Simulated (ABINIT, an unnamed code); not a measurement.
# AlGaP2 (zincblende [001] superlattice) (P-4m2): G0W0 on several meshes in ABINIT

Wanted: mesh dependence and cost of G0W0 for AlGaP2 (zincblende [001] superlattice) (P-4m2).

Main program and level: ABINIT 10.8.3; LDA and many-body steps on it, plane waves.

Most raw output is cut from this account.

The structure was built from a prototype and need not be the compound's stable phase.

## Step 1: Set-up

It takes space group P-4m2 (No. 115, tetragonal). Conventional cell: a = 3.832 Å, b = 3.832 Å, c = 5.405 Å, α = 90.00°, β = 90.00°, γ = 90.00°. Nearest to Ga lie 4 P at 2.34 Å. Nearest to P lie 2 Ga at 2.34 Å and 2 Al at 2.35 Å. Al has 4 P at 2.35 Å nearest. It derives from GaP. Farther neighbours are not listed.

Coordinates:

```cif
data_structure
_symmetry_space_group_name_H-M 'P 1'
_symmetry_Int_Tables_number 1
_cell_length_a 3.8318
_cell_length_b 3.8318
_cell_length_c 5.4048
_cell_angle_alpha 90.000
_cell_angle_beta 90.000
_cell_angle_gamma 90.000
_cell_volume 79.36
loop_
_atom_site_label
_atom_site_type_symbol
_atom_site_fract_x
_atom_site_fract_y
_atom_site_fract_z
_atom_site_occupancy
Ga1 Ga 0.00000 0.00000 0.12500 1
P2 P 0.50000 0.00000 0.37425 1
Al3 Al 0.50000 0.50000 0.62500 1
P4 P 0.00000 0.50000 0.87575 1
```

The structure was relaxed with LDA. The structure type comes from a generator and need not be one that this composition takes. The runs that relaxed it are not among those shown.

## Step 2: Empty states on the mesh, 4×4×4 mesh, 317 bands

This step: ABINIT 10.8.3; DFT, LDA, plane waves, norm-conserving pseudopotentials.

The sums over transitions need many empty states on a uniform mesh; this step solves for them.

run.abi

```
acell 3*1.0 Angstrom
rprim 
  3.831797478269 -0.000000000000 -0.000000000000
  -0.000000000000 3.831797478269 0.000000000000
  -0.000000000000 0.000000000000 5.404841216857
ntypat 3
znucl 31 15 13
natom 4
typat 1 2 3 2
xred 
  0.000000000000 0.000000000000 0.125000000000
  0.500000000000 0.000000000000 0.374249172141
  0.500000000000 0.500000000000 0.625000000000
  0.000000000000 0.500000000000 0.875750827859
pp_dirpath "pseudos"
pseudos "Ga.upf, P.upf, Al.upf"
ecut 45
ngkpt 4 4 4
nshiftk 1
shiftk 0 0 0
kptopt 1
chksymbreak 0
iscf -2
irdden 1
istwfk *1
nband 317
nbdbuf 28
tolwfr 1e-09
nstep 60
prtvol 0
indata_prefix "in"
outdata_prefix "out"
tmpdata_prefix "tmp"
```

Started as:

```console
OMP_NUM_THREADS=1 mpirun -n 4 abinit run.abi > log
```

It took 9.3 min on 4 MPI ranks of Arm Neoverse V2, shared host; peak memory 0.99 GiB; 37 min of CPU time.

This step gave:

```yaml
gap: 1.440 eV
k_of_the_valence_top: 0, 0, 0
k_of_the_conduction_bottom: 0.5, 0.5, 0
least_direct_gap: 1.496 eV
k_points_computed: 18
lowest_point_of_the_top_converged_band_above_the_valence_top: 119.0700 eV
```

On this mesh the gap is 1.440 eV.

The density comes from a self-consistent run that is not shown.

## Step 3: Screening, 4×4×4 mesh, 128 bands, screening to 176.9 eV

The RPA dielectric matrix is built and inverted for each q.

This step: RPA screening on LDA, plane waves, norm-conserving pseudopotentials.

Edit run.abi of step 2 so:

```diff
@@ -22,10 +22,11 @@
 chksymbreak 0
-iscf -2
-irdden 1
 istwfk *1
-nband 317
-nbdbuf 28
-tolwfr 1e-09
-nstep 60
-prtvol 0
+occopt 1
+irdwfk 1
+optdriver 3
+nband 128
+ecuteps 6.5
+inclvkb 2
+awtr 1
+symchi 1
 indata_prefix "in"
```

The job ended after 5.8 min (4 MPI ranks; peak memory 4 GiB; 23 min of CPU time).

Numbers from this step:

```
ε∞ with local fields, on this mesh, along the program's q direction : 11.06
the same without local fields                                       : 12.39
plasma frequency                                                    : 24.31 eV
plane waves in the screening matrix                                 : 403
```

Local fields lower ε∞ by 11 %. On a Γ-centred mesh this coarse the value itself is usually too large, while a short band sum pulls it down.

## Step 4: 4×4×4

The self-energy is evaluated for the states that the input lists, and the levels follow from it, in one-shot runs by the linearised quasiparticle equation.

This step: G0W0 on LDA, plane waves, norm-conserving pseudopotentials.

Edit run.abi of step 3 so:

```diff
@@ -25,8 +25,17 @@
 irdwfk 1
-optdriver 3
+optdriver 4
 nband 128
+gwcalctyp 0
+ecutsigx 45
+symsigma 1
+nkptgw 2
+kptgw 
+  0.0000000000 0.0000000000 0.0000000000
+  0.5000000000 0.5000000000 0.0000000000
+bdgw 
+  16 19
+  15 19
 ecuteps 6.5
-inclvkb 2
-awtr 1
-symchi 1
+irdscr 1
+ppmodel 1
 indata_prefix "in"
```

Wall time 38 s (4 MPI ranks); peak memory 3.6 GiB.

This step gave:

| Item | Value |
| --- | --- |
| G0W0 gap on the points computed | 2.270 eV |
| starting gap on the mesh | 1.440 eV |
| k of the valence top | 0, 0, 0 |
| k of the conduction bottom | 0.5, 0.5, 0 |
| Z at the valence top | 0.774 |
| Z at the conduction bottom | 0.801 |
| least direct G0W0 gap on the computed points | 2.317 eV |

The gap on the mesh goes from 1.44 eV to 2.27 eV, a correction of +0.83 eV.

## Step 5: Empty states on the mesh, 2×2×2 mesh, 140 bands

This step: DFT, LDA, plane waves, norm-conserving pseudopotentials.

Edit run.abi of step 4 so:

```diff
@@ -17,3 +17,3 @@
 ecut 45
-ngkpt 4 4 4
+ngkpt 2 2 2
 nshiftk 1
@@ -22,20 +22,10 @@
 chksymbreak 0
+iscf -2
+irdden 1
 istwfk *1
-occopt 1
-irdwfk 1
-optdriver 4
-nband 128
-gwcalctyp 0
-ecutsigx 45
-symsigma 1
-nkptgw 2
-kptgw 
-  0.0000000000 0.0000000000 0.0000000000
-  0.5000000000 0.5000000000 0.0000000000
-bdgw 
-  16 19
-  15 19
-ecuteps 6.5
-irdscr 1
-ppmodel 1
+nband 140
+nbdbuf 12
+tolwfr 1e-09
+nstep 60
+prtvol 0
 indata_prefix "in"
```

The job ended after 74 s (4 MPI ranks; peak memory 0.42 GiB; 4.9 min of CPU time).

This step gave:

```yaml
gap: 1.440 eV
k_of_the_valence_top: 0, 0, 0
k_of_the_conduction_bottom: 0.5, 0.5, 0
least_direct_gap: 1.496 eV
k_points_computed: 6
lowest_point_of_the_top_converged_band_above_the_valence_top: 62.1247 eV
```

On this mesh the gap is 1.440 eV.

## Step 6: Screening, 2×2×2 mesh, 128 bands, screening to 176.9 eV

This step: RPA screening on LDA, plane waves, norm-conserving pseudopotentials.

Edit run.abi of step 5 so:

```diff
@@ -22,10 +22,11 @@
 chksymbreak 0
-iscf -2
-irdden 1
 istwfk *1
-nband 140
-nbdbuf 12
-tolwfr 1e-09
-nstep 60
-prtvol 0
+occopt 1
+irdwfk 1
+optdriver 3
+nband 128
+ecuteps 6.5
+inclvkb 2
+awtr 1
+symchi 1
 indata_prefix "in"
```

Elapsed: 36 s, on 4 MPI ranks; peak memory 1.6 GiB; 2.4 min of CPU time.

This step gave:

```
ε∞ with local fields, on this mesh, along the program's q direction : 21.96
the same without local fields                                       : 24.48
plasma frequency                                                    : 24.31 eV
plane waves in the screening matrix                                 : 403
```

## Step 7: 2×2×2

This step: G0W0 on LDA, plane waves, norm-conserving pseudopotentials.

Edit run.abi of step 6 so:

```diff
@@ -25,8 +25,17 @@
 irdwfk 1
-optdriver 3
+optdriver 4
 nband 128
+gwcalctyp 0
+ecutsigx 45
+symsigma 1
+nkptgw 2
+kptgw 
+  0.0000000000 0.0000000000 0.0000000000
+  0.5000000000 0.5000000000 0.0000000000
+bdgw 
+  16 19
+  15 19
 ecuteps 6.5
-inclvkb 2
-awtr 1
-symchi 1
+irdscr 1
+ppmodel 1
 indata_prefix "in"
```

It took 16 s on 4 MPI ranks; peak memory 1.4 GiB.

This step gave:

```yaml
g0w0_gap_on_the_points_computed: 2.182 eV
starting_gap_on_the_mesh: 1.440 eV
k_of_the_valence_top: 0, 0, 0
k_of_the_conduction_bottom: 0.5, 0.5, 0
z_at_the_valence_top: 0.779
z_at_the_conduction_bottom: 0.808
least_direct_g0w0_gap_on_the_computed_points: 2.275 eV
```

Against G0W0 in ABINIT (4×4×4 mesh, 128 bands, screening to 176.9 eV, Godby-Needs plasmon pole), the gap moves by −0.088 eV.

## Step 8: Side by side

Times are wall times on 4 MPI ranks of Arm Neoverse V2, shared host, good to a factor of about two. A run's time includes the screening step that it read.

| run | mesh | bands | screening cutoff (eV) | DFT gap (eV) | gap on the mesh (eV) | direct (eV) | ε∞ used | time |
| --- | --- | --- | --- | --- | --- | --- | --- | --- |
| 4×4×4 | 4×4×4 | 128 | 176.9 | 1.440 | 2.270 | 2.317 | 11.06 | 6.4 min |
| 2×2×2 | 2×2×2 | 128 | 176.9 | 1.440 | 2.182 | 2.275 | 21.96 | 52 s |

## Step 9: Summary of results

| Property | Result |
| --- | --- |
| 4×4×4 | 2.270 eV |
| 2×2×2 | 2.182 eV |
| known limits | not at the basis limit; no spin-orbit coupling; coarse k mesh |

What this shows: 2×2×2: −0.088 eV against 4×4×4. Bands and cutoff are finite, so the gap is not at the basis limit. The miss can reach some tenths of an eV and take either sign; the mesh is an error of its own. In the G0W0 runs levels were corrected at 2 k points alone, so a gap called «on the mesh» is the least over those, and an edge elsewhere would be missed. The 4×4×4 mesh is coarse for this cell, which bears on the long-range parts of exchange and screening. The many-body steps are scalar-relativistic: spin-orbit coupling is not in them.

[Paths, hosts, dates, memory and timing lines, banners, echoed tables and standing remarks are left out of the program output.]

[Logs are printed without paths, hosts, clocks, repeated set-up lines and the standing remarks that a program may print on its own settings, such as how far it seeks lower states.]

[Runs of the session that timed out or met a known fault of the program may be left out.]

[Hosts, paths, dates, database ids (printed as entryN), source tags and the programs' standing remarks are cut or masked in the printed files.]

[G0W0 gaps are taken among the corrected bands and points alone; a level outside them can change the order at an edge.]

[Where the unnamed code stands beside ABINIT at settings called matched, ABINIT's density can come from a denser mesh and the files from another edition; pairs whose starting gaps differed by over 0.03 eV were left out, so agreement reads better than it is.]
